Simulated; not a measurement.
### BeHg2 (built on the sites of a database entry of CaHg2): the cell at rest

It takes space group P6/mmm (No. 191, hexagonal). Conventional cell: a = 4.587 Å, b = 4.587 Å, c = 3.211 Å, α = 90.00°, β = 90.00°, γ = 120.00°. Be has 6 Hg at 2.65 Å nearest. Nearest to Hg lie 3 Be at 2.65 Å and 3 Hg at 2.65 Å. Farther neighbours are not listed.

| Quantity | Value |
| --- | --- |
| method | DFT LDA, scalar-relativistic, plane waves, norm-conserving pseudopotentials |
| program | unnamed code |
| settings of one run | cutoff 1197.3 eV, 12×12×16 k-mesh, Methfessel-Paxton occupations, smearing width 0.2 eV, PAW set nc |
| cost | 3 runs, 2.3 min in all on 8 threads of Arm Neoverse V1, shared host (the runs of this entry) |
| notes | The structure was built from a prototype and need not be the compound’s stable phase. The relaxed cell left the space group of the starting entry, even within 0.1 Å, so it may not be the phase that the entry, or a measurement on it, describes. Spin-orbit coupling is left out, which can matter for the heavy elements here. The starting cell was built on a prototype and not taken from a measurement, so the phase need not exist. |
| space group after relaxation (within 0.01 Å) | P6/mmm |
| lattice constant a | 4.587 Å |
| lattice constant b | 4.587 Å |
| lattice constant c | 3.211 Å |
| volume per atom | 19.5 Å³ |

The largest force component left is 0.022 meV/Å and the pressure is 0.008 GPa, within the tolerances set. The cell now holds 19.51 Å³/atom. Within 0.01 Å the structure now has space group P6/mmm, not the P-3m1 of the start. The relaxation keeps the symmetry of its start, so it says nothing on stability against lower symmetry.

[Hosts, paths, dates, database ids (printed as entryN), source tags and the programs' standing remarks are cut or masked in the printed files.]
